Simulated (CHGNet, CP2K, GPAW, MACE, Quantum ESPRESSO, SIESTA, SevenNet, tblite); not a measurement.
# Running generalised stacking fault on (111) (shuffle set) of a GaAs-GaSb solid solution (48 atoms) with SIESTA

Aim: run generalised stacking fault on (111) (shuffle set) of a GaAs-GaSb solid solution (48 atoms) in SIESTA and see how near its forces come to a plane-wave reference.

Main program and level: SIESTA 5.4.2; the method is named at each step.

## 1. Set-up

The cell holds 48 atoms: 24 Ga, 10 Sb and 14 As. Its edges and angles: a = 8.267 Å, b = 7.159 Å, c = 20.540 Å, α = 90.0°, β = 80.3°, γ = 90.0°. It derives from GaAs. Zinc-blende GaAs lattice (a = 5.8453 Å, the value set for the mixture), cell with z along [111], 2 x 1 x 2 periods; the third cell vector is tilted by 0.833 of 1/2[1-10] and lengthened by 0 Å, so the cell holds one fault (shuffle set); displaced by a Gaussian of 0.01 Å; 10 of 24 As sites given to Sb at random (lattice constant by Vegard's rule between GaAs and GaSb). Then every atom was moved at random, 0.03 Å r.m.s. a Cartesian component. The structure's axis is c.

The yardstick, on the same geometry:

```
method                 : Kohn-Sham DFT, PBE, SSSP efficiency 1.3.0 pseudopotentials, plane waves (Quantum ESPRESSO 7.5); sssp-pbe-1.3.0-efficiency, cutoffs 70/560 Ry, Γ point
r.m.s. force component : 0.7813 eV/Å
longest force          : 3.081 eV/Å
pressure               : 5 GPa
time                   : 11 min on 4 MPI ranks of Arm Neoverse V2, shared host
CPU time               : 43 min
```

## 2. PBE, DZP, shift 0.01 Ry, mesh 300 Ry

Method: Kohn-Sham DFT, PBE, PseudoDojo 0.4.1 norm-conserving pseudopotentials (converted to PSML), numerical atomic orbitals (DZP), diagonalisation.

The .psml files are PseudoDojo norm-conserving potentials that we converted to this format, checked against plane waves on the same files for H, C, O, Si, Ge and Ca alone.

File input.fdf:

```
SystemLabel cell
NumberOfAtoms 48
NumberOfSpecies 3
%block ChemicalSpeciesLabel
  1 31 Ga
  2 51 Sb
  3 33 As
%endblock ChemicalSpeciesLabel
LatticeConstant 1.0 Ang
%block LatticeVectors
  8.26650 0.00000 0.00000
  0.00000 7.15900 0.00000
  3.44440 0.00000 20.24871
%endblock LatticeVectors
PAO.BasisSize DZP
PAO.EnergyShift 0.01 Ry
XC.Functional GGA
XC.Authors PBE
MeshCutoff 300 Ry
%block kgrid_Monkhorst_Pack
  1 0 0 0.0
  0 1 0 0.0
  0 0 1 0.0
%endblock kgrid_Monkhorst_Pack
SolutionMethod diagon
OccupationFunction FD
ElectronicTemperature 580 K
SCF.Mixer.Method Pulay
SCF.Mixer.Weight 0.05
SCF.Mixer.History 8
SCF.Mix Hamiltonian
MaxSCFIterations 300
SCF.DM.Tolerance 1e-04
SCF.H.Tolerance 1.0e-3 eV
WriteForces T
Write.HirshfeldPop T
Write.VoronoiPop T
Write.DM F
Write.H F
XML.Write F
AtomicCoordinatesFormat Fractional
%block AtomicCoordinatesAndAtomicSpecies
  0.35793 0.49985 0.93972 1
  0.72155 0.49674 0.06505 2
  0.71065 0.82609 0.10555 1
  0.64420 0.83577 0.22876 3
  0.85640 0.49411 0.94116 1
  0.22222 0.49773 0.06127 3
  0.20394 0.82905 0.10401 1
  0.15572 0.83400 0.22774 3
  0.11095 0.00009 0.93825 1
  0.47222 0.99837 0.06345 3
  0.46348 0.33888 0.10100 1
  0.40459 0.33549 0.22831 3
  0.38441 0.66126 0.26962 1
  0.33427 0.65702 0.39722 3
  0.64045 0.16823 0.27077 1
  0.58464 0.16696 0.39549 2
  0.56615 0.49661 0.43771 1
  0.51283 0.49454 0.56345 2
  0.50375 0.83062 0.60546 1
  0.44011 0.83911 0.73059 2
  0.60928 0.99897 0.93814 1
  0.96992 0.00177 0.06263 2
  0.95441 0.34022 0.10566 1
  0.90728 0.33286 0.22896 3
  0.88870 0.66127 0.26765 1
  0.84169 0.67536 0.39556 2
  0.13222 0.16715 0.27033 1
  0.09573 0.17256 0.39625 3
  0.06265 0.50396 0.43708 1
  0.00947 0.49682 0.56462 3
  0.99993 0.83264 0.60251 1
  0.94515 0.82743 0.72669 3
  0.31411 0.00371 0.43747 1
  0.26579 0.99600 0.56320 3
  0.24790 0.33555 0.60567 1
  0.19662 0.32480 0.72828 3
  0.18033 0.67092 0.77428 1
  0.12608 0.66802 0.89579 2
  0.42370 0.16777 0.76980 1
  0.37565 0.15834 0.89653 2
  0.81357 0.99683 0.43372 1
  0.75536 0.00537 0.56259 2
  0.74975 0.33665 0.60509 1
  0.69627 0.33861 0.73060 3
  0.67623 0.66339 0.77263 1
  0.62404 0.66559 0.89310 3
  0.92962 0.16643 0.77347 1
  0.87330 0.17476 0.89589 2
%endblock AtomicCoordinatesAndAtomicSpecies
```

Started as:

```
> OMP_NUM_THREADS=1 siesta < input.fdf > output.txt
```

The log of the run:

```text
Version         : 5.4.2
reinit: System Name:
reinit: System Label: cell
initatom: Reading input for the pseudopotentials and atomic orbitals ----------
Species number:   1 Atomic number:   31 Label: Ga
Species number:   2 Atomic number:   51 Label: Sb
Species number:   3 Atomic number:   33 Label: As
Ground state valence configuration (from tables):   4s02  4p01  4d00  4f00
Ground state valence configuration (from tables):   5s02  5p03  5d00  4f00
Ground state valence configuration (from tables):   4s02  4p03  4d00  4f00
---- Processing specs for species: Ga
GGA--PBE XC_GGA_X_PBE--XC_GGA_C_PBE pb
Semicore shell(s) with 10 electrons included in the valence for Ga
---- Processing specs for species: Sb
GGA--PBE XC_GGA_X_PBE--XC_GGA_C_PBE pb
Semicore shell(s) with 10 electrons included in the valence for Sb
---- Processing specs for species: As
GGA--PBE XC_GGA_X_PBE--XC_GGA_C_PBE pb
Semicore shell(s) with 10 electrons included in the valence for As
Semicore shell(s): 3d
Fallback to non-perturbative polarization scheme for Ga
Please see the manual if this is not desired in principle
Semicore shell(s): 4d
Fallback to non-perturbative polarization scheme for Sb
Please see the manual if this is not desired in principle
Semicore shell(s): 3d
Fallback to non-perturbative polarization scheme for As
Please see the manual if this is not desired in principle
Ga pseudopotential only contains V_ls up to l=2 -- lmxkb reset.
Sb pseudopotential only contains V_ls up to l=2 -- lmxkb reset.
As pseudopotential only contains V_ls up to l=2 -- lmxkb reset.
Using PAO.SplitTailNorm
%block ChemicalSpeciesLabel
    1   31 Ga                      # Species index, atomic number, species label
    2   51 Sb                      # Species index, atomic number, species label
    3   33 As                      # Species index, atomic number, species label
%endblock ChemicalSpeciesLabel
%block PAO.Basis                 # Define Basis set
Ga                    4                    # Species label, number of l-shells
 n=4   0   2                         # n, l, Nzeta
   5.761      4.135
   1.000      1.000
 n=4   1   2                         # n, l, Nzeta
   7.969      5.866
[...]
n=3   2   1                         # n, l, Nzeta
   3.094
   1.000
[...]
7.969
[...]
Sb                    4                    # Species label, number of l-shells
[...]
As                    4                    # Species label, number of l-shells
[...]
6.330      4.543
   1.000      1.000
 n=3   2   1                         # n, l, Nzeta
[...]
n=4   2   1                         # n, l, Nzeta
   6.330
   1.000
%endblock PAO.Basis
coor:   Atomic-coordinates input format  =     Fractional
siesta: System type = bulk
initatomlists: Number of atoms, orbitals, and projectors:     48   864   864
siesta: ******************** Simulation parameters ****************************
Total number of electrons:   672.000000
Total ionic charge:   672.000000
 Kpoints in:            1 . Kpoints trimmed:            1
siesta: k-grid: Number of k-points = 1
siesta: k-points from Monkhorst-Pack grid
siesta: k-cutoff (effective) =     3.579 Ang
siesta: k-point supercell and displacements
siesta: k-grid:     1     0     0      0.000
siesta: k-grid:     0     1     0      0.000
siesta: k-grid:     0     0     1      0.000
                     ====================================
                        Single-point calculation
                     ====================================
outcell: Unit cell vectors (Ang):
        8.266500    0.000000    0.000000
        0.000000    7.159000    0.000000
        3.444400    0.000000   20.248710
outcell: Cell vector modules (Ang)   :    8.266500    7.159000   20.539575
outcell: Cell angles (23,13,12) (deg):     90.0000     80.3461     90.0000
outcell: Cell volume (Ang**3)        :   1198.3161
Gamma-point calculation with interaction between periodic images
Gamma-point calculation with interaction between periodic images
Some features might not work optimally:
Some features might not work optimally:
e.g. DM initialization from atomic data
e.g. DM initialization from atomic data
new_DM -- step:     1
Initializing Density Matrix...
Attempting to read DM from file... Failed...
DM filled with atomic data:
InitMesh: MESH = 90 x 80 x 216 = 1555200
InitMesh: Mesh cutoff (required, used) =   300.000   314.496 Ry
stepf: Fermi-Dirac step function
        iscf     Eharris(eV)        E_KS(eV)     FreeEng(eV)     dDmax    Ef(eV) dHmax(eV)
   scf:    1  -115022.362198  -115037.634990  -115037.673933  1.285566 -3.398507  4.885004
   scf:    2  -115040.082790  -115038.894128  -115038.934329  0.012045 -3.410811  4.057024
   scf:    3  -115043.704592  -115041.562485  -115041.620743  0.034364 -3.447023  2.710694
[...]
scf:   20  -115043.413562  -115043.413586  -115043.555057  0.000054 -3.608176  0.002269
   scf:   21  -115043.413545  -115043.413566  -115043.555058  0.000056 -3.608164  0.000960
SCF Convergence by DM+H criterion
max |DM_out - DM_in|         :     0.0000556599
max |H_out - H_in|      (eV) :     0.0009604642
SCF cycle converged after 21 iterations
Using DM_out to compute the final energy and forces
siesta: E_KS(eV) =          -115043.4136
siesta: E_KS - E_eggbox =   -115043.4136
siesta: Atomic forces (eV/Ang):
     1    0.517643   -0.139276    0.742338
     2    0.809826    0.958201   -1.251328
     3   -1.458091    0.548865    1.093156
[...]
47   -0.194683   -0.563153   -1.716040
    48    0.298889   -0.772778    0.136673
----------------------------------------
   Tot   -0.001148   -0.007320   -0.002360
----------------------------------------
   Max    2.191046
   Res    0.779163    sqrt( Sum f_i^2 / 3N )
----------------------------------------
   Max    2.191046    constrained
Stress tensor Voigt[x,y,z,yz,xz,xy] (kbar):     -118.79      -18.63      -29.01        1.02       -4.51       -2.49
(Free)E + p*V (eV/cell)  -115002.0633
Target enthalpy (eV/cell)  -115043.5551
siesta: Program's energy decomposition (eV):
siesta: Ebs     =    -14909.977428
siesta: Eions   =    126716.370184
siesta: Ena     =      5794.661280
siesta: Ekin    =     84549.110198
siesta: Enl     =    -50118.088553
siesta: DEna    =       376.137321
siesta: DUscf   =        10.625712
siesta: Ex      =    -27405.502602
siesta: Ec      =     -1533.986738
siesta: Exc     =    -28939.489340
siesta: Eharris =   -115043.413545
siesta: Etot    =   -115043.413566
siesta: FreeEng =   -115043.555058
siesta: Final energy (eV):
siesta:  Band Struct. =  -14909.977428
siesta:       Kinetic =   84549.110198
siesta:       Hartree =   35739.175491
siesta:         Exch. =  -27405.502602
siesta:         Corr. =   -1533.986738
siesta:   Exch.-corr. =  -28939.489340
siesta:  Ion-electron = -152205.356691
siesta:       Ion-ion =  -54186.853224
siesta:         Total = -115043.413566
siesta:         Fermi =      -3.608164
siesta: Stress tensor (static) (eV/Ang**3):
siesta:    -0.074144   -0.001552   -0.002813
siesta:    -0.001552   -0.011626    0.000638
siesta:    -0.002813    0.000638   -0.018105
siesta: Cell volume =       1198.316096 Ang**3
siesta: Pressure (static):
siesta:                Solid            Molecule  Units
siesta:           0.00037711          0.00028718  Ry/Bohr**3
siesta:           0.03462502          0.02636803  eV/Ang**3
siesta:          55.47540024         42.24624794  kBar
    Orbital volume contribution        =          44.088341 eV
    (Free)E + p_basis*V_orbitals       =     -114999.466717 eV
    (Free)Eharris+ p_basis*V_orbitals  =     -114999.466697 eV
Hirshfeld Atomic Populations:
Atom #   charge [q] valence [e]  Species
     1     0.100532   12.899468  Ga
     2    -0.036782   15.036782  Sb
     3     0.101224   12.898776  Ga
     4    -0.142950   15.142950  As
     5     0.088242   12.911758  Ga
     6    -0.149684   15.149684  As
[...]
8    -0.139305   15.139305  As
[...]
16    -0.043430   15.043430  Sb
[...]
18    -0.049773   15.049773  Sb
[...]
--------------------
 Total     0.000001
Voronoi Atomic Populations:
Atom #   charge [q] valence [e]  Species
[...]
42    -0.022994   15.022994  Sb
[...]
44    -0.152864   15.152864  As
    45     0.112535   12.887465  Ga
    46    -0.159430   15.159430  As
    47     0.110506   12.889494  Ga
    48    -0.001864   15.001864  Sb
--------------------
 Total     0.000001
```

Banners, paths, timers and routine set-up lines are dropped from the logs unmarked, and long logs keep their key lines alone; longer cuts are marked.

Numbers from this run, and their distance from the reference:

```
r.m.s. force component                  : 0.7792 eV/Å
r.m.s. difference of force components   : 41.89 meV/Å
longest difference of force vectors     : 141.2 meV/Å
force difference over r.m.s. force      : 5.361 %
slope of forces against the reference's : 0.9958
correlation of force components         : 0.9986
pressure                                : 5.548 GPa
pressure difference                     : 0.5478 GPa
```

Length of the force difference by element (eV/Å):

```tsv
element	atoms	mean	most
As	14	0.064	0.10
Ga	24	0.073	0.14
Sb	10	0.062	0.096
```

A closer look about Ga9, whose charge lies farthest from its element's mean: 9 atoms, nearest first, numbered in the order of the input, with positions taken from that point.

```tsv
atom	x	y	z	distance (Å)	bonds	Hirshfeld charge (e)	Fx	Fy	Fz (eV/Å)
Ga9	0.00	0.00	0.00	0.00	4	0.07	-0.84	-0.15	0.83
Sb40	2.04	1.13	-0.84	2.49	4	-0.05	0.18	1.12	-0.39
Sb38	-0.02	-2.38	-0.86	2.53	4	-0.05	-0.47	-0.10	0.56
Sb48	-2.11	1.25	-0.86	2.60	4	-0.04	0.30	-0.77	0.14
Sb22	-0.74	0.01	2.52	2.62	4	-0.06	0.64	0.66	-0.64
Ga7	1.34	-1.22	3.36	3.82	4	0.12	0.87	-0.76	0.61
Ga37	0.01	-2.36	-3.32	4.07	4	0.10	-1.53	-1.26	-1.39
Ga47	-2.07	1.19	-3.34	4.10	4	0.11	-0.19	-0.56	-1.72
Ga5	-2.09	3.54	0.06	4.11	4	0.09	-0.90	1.25	0.28
```

Forces lie 5.4 % from the reference's.

## 3. PBE, SZ, shift 0.01 Ry, mesh 300 Ry

Method: Kohn-Sham DFT, PBE, PseudoDojo 0.4.1 norm-conserving pseudopotentials (converted to PSML), numerical atomic orbitals (SZ), diagonalisation.

Edit input.fdf of step 2 so:

```diff
@@ -14,3 +14,3 @@
 %endblock LatticeVectors
-PAO.BasisSize DZP
+PAO.BasisSize SZ
 PAO.EnergyShift 0.01 Ry
```

The log of the run:

```text
Version         : 5.4.2
reinit: System Name:
reinit: System Label: cell
initatom: Reading input for the pseudopotentials and atomic orbitals ----------
Species number:   1 Atomic number:   31 Label: Ga
Species number:   2 Atomic number:   51 Label: Sb
Species number:   3 Atomic number:   33 Label: As
Ground state valence configuration (from tables):   4s02  4p01  4d00  4f00
[... lines left out ...]
SCF Convergence by DM+H criterion
[... lines left out ...]
SCF cycle converged after 17 iterations
[... lines left out ...]
   Max    2.885596
[... lines left out ...]
   Max    2.885596    constrained
Stress tensor Voigt[x,y,z,yz,xz,xy] (kbar):     -145.16      -50.67      -59.03        3.41       -5.51       -3.25
[... lines left out ...]
siesta: FreeEng =   -114998.423430
[... lines left out ...]
siesta:         Fermi =      -3.548828
[... lines left out ...]
siesta:          84.95275773         66.38670903  kBar
[... lines left out ...]
    (Free)Eharris+ p_basis*V_orbitals  =     -114976.872928 eV
Hirshfeld Atomic Populations:
Atom #   charge [q] valence [e]  Species
     1     0.095116   12.904884  Ga
     2    -0.013932   15.013932  Sb
     3     0.099127   12.900873  Ga
     4    -0.149317   15.149317  As
     5     0.080670   12.919330  Ga
     6    -0.160336   15.160336  As
[...]
8    -0.142959   15.142959  As
[...]
16    -0.023025   15.023025  Sb
[...]
18    -0.034479   15.034479  Sb
[...]
--------------------
 Total     0.000005
Voronoi Atomic Populations:
Atom #   charge [q] valence [e]  Species
[...]
42    -0.021612   15.021612  Sb
[...]
44    -0.180322   15.180322  As
    45     0.130778   12.869222  Ga
    46    -0.189271   15.189271  As
    47     0.131285   12.868715  Ga
    48    -0.001077   15.001077  Sb
--------------------
 Total     0.000004
```

Against the reference:

```yaml
r_m_s_force_component: 1.002 eV/Å
r_m_s_difference_of_force_components: 231.2 meV/Å
longest_difference_of_force_vectors: 860.9 meV/Å
force_difference_over_r_m_s_force: 29.59 %
slope_of_forces_against_the_reference_s: 1.278
correlation_of_force_components: 0.9969
pressure: 8.495 GPa
pressure_difference: 3.496 GPa
```

This is a coarse setting, run to see what it loses.

Against the first run (5.4 %), the force difference from the reference is 30 %, with 432 basis functions against 864: the smaller basis costs accuracy.

## 4. PBE, DZP, shift 0.005 Ry, mesh 300 Ry

Method: Kohn-Sham DFT, PBE, PseudoDojo 0.4.1 norm-conserving pseudopotentials (converted to PSML), numerical atomic orbitals (DZP), diagonalisation.

Edit input.fdf of step 3 so:

```diff
@@ -14,4 +14,4 @@
 %endblock LatticeVectors
-PAO.BasisSize SZ
-PAO.EnergyShift 0.01 Ry
+PAO.BasisSize DZP
+PAO.EnergyShift 0.005 Ry
 XC.Functional GGA
```

The log of the run:

```text
Version         : 5.4.2
reinit: System Name:
reinit: System Label: cell
initatom: Reading input for the pseudopotentials and atomic orbitals ----------
Species number:   1 Atomic number:   31 Label: Ga
Species number:   2 Atomic number:   51 Label: Sb
Species number:   3 Atomic number:   33 Label: As
Ground state valence configuration (from tables):   4s02  4p01  4d00  4f00
Ground state valence configuration (from tables):   5s02  5p03  5d00  4f00
Ground state valence configuration (from tables):   4s02  4p03  4d00  4f00
---- Processing specs for species: Ga
GGA--PBE XC_GGA_X_PBE--XC_GGA_C_PBE pb
Semicore shell(s) with 10 electrons included in the valence for Ga
---- Processing specs for species: Sb
GGA--PBE XC_GGA_X_PBE--XC_GGA_C_PBE pb
[... lines left out ...]
Total number of electrons:   672.000000
[... lines left out ...]
stepf: Fermi-Dirac step function
        iscf     Eharris(eV)        E_KS(eV)     FreeEng(eV)     dDmax    Ef(eV) dHmax(eV)
[... lines left out ...]
SCF Convergence by DM+H criterion
[... lines left out ...]
SCF cycle converged after 21 iterations
[... lines left out ...]
   Max    2.255095
[... lines left out ...]
   Max    2.255095    constrained
Stress tensor Voigt[x,y,z,yz,xz,xy] (kbar):     -122.98      -26.84      -36.11        2.10       -5.23       -2.97
[... lines left out ...]
siesta: Etot    =   -115065.093960
siesta: FreeEng =   -115065.239734
siesta: Final energy (eV):
siesta:  Band Struct. =  -15366.570000
siesta:       Kinetic =   84352.809007
siesta:       Hartree =   35643.471081
siesta:         Exch. =  -27385.628303
siesta:         Corr. =   -1533.566150
siesta:   Exch.-corr. =  -28919.194454
siesta:  Ion-electron = -152297.560631
siesta:       Ion-ion =  -53844.618963
siesta:         Total = -115065.093960
siesta:         Fermi =      -4.148930
siesta: Stress tensor (static) (eV/Ang**3):
siesta:    -0.076759   -0.001856   -0.003264
siesta:    -0.001856   -0.016750    0.001314
siesta:    -0.003264    0.001314   -0.022540
siesta: Cell volume =       1198.316096 Ang**3
siesta: Pressure (static):
siesta:                Solid            Molecule  Units
siesta:           0.00042131          0.00032895  Ry/Bohr**3
siesta:           0.03868316          0.03020254  eV/Ang**3
siesta:          61.97725066         48.38980466  kBar
    Orbital volume contribution        =          57.174698 eV
    (Free)E + p_basis*V_orbitals       =     -115008.065036 eV
    (Free)Eharris+ p_basis*V_orbitals  =     -115008.065038 eV
Hirshfeld Atomic Populations:
Atom #   charge [q] valence [e]  Species
     1     0.105641   12.894359  Ga
     2    -0.041200   15.041200  Sb
     3     0.104399   12.895601  Ga
     4    -0.150860   15.150860  As
     5     0.091030   12.908970  Ga
     6    -0.155831   15.155831  As
[...]
8    -0.148599   15.148599  As
[...]
16    -0.046907   15.046907  Sb
[...]
18    -0.051925   15.051925  Sb
[...]
--------------------
 Total     0.000023
Voronoi Atomic Populations:
Atom #   charge [q] valence [e]  Species
[...]
42    -0.034075   15.034075  Sb
[...]
44    -0.161700   15.161700  As
    45     0.123809   12.876191  Ga
    46    -0.166351   15.166351  As
    47     0.123331   12.876669  Ga
    48    -0.014496   15.014496  Sb
--------------------
 Total     0.000023
```

Compared with the plane-wave run:

- r.m.s. force component: 0.7929 eV/Å
- r.m.s. difference of force components: 33.79 meV/Å
- longest difference of force vectors: 111.1 meV/Å
- force difference over r.m.s. force: 4.324 %
- slope of forces against the reference's: 1.014
- correlation of force components: 0.9992
- pressure: 6.198 GPa
- pressure difference: 1.198 GPa

Against the first run (5.4 %), the force difference from the reference is 4.3 %.

(Part 1 of 2 ends here.)

[Also dropped from logs without a mark: logging warnings of Python, and SIESTA's first energy breakdown and zero terms.]

[Logs are printed without paths, hosts, clocks, repeated set-up lines and the standing remarks that a program may print on its own settings, such as how far it seeks lower states.]

[Hosts, paths, dates, database ids (printed as entryN), source tags and the programs' standing remarks are cut or masked in the printed files.]
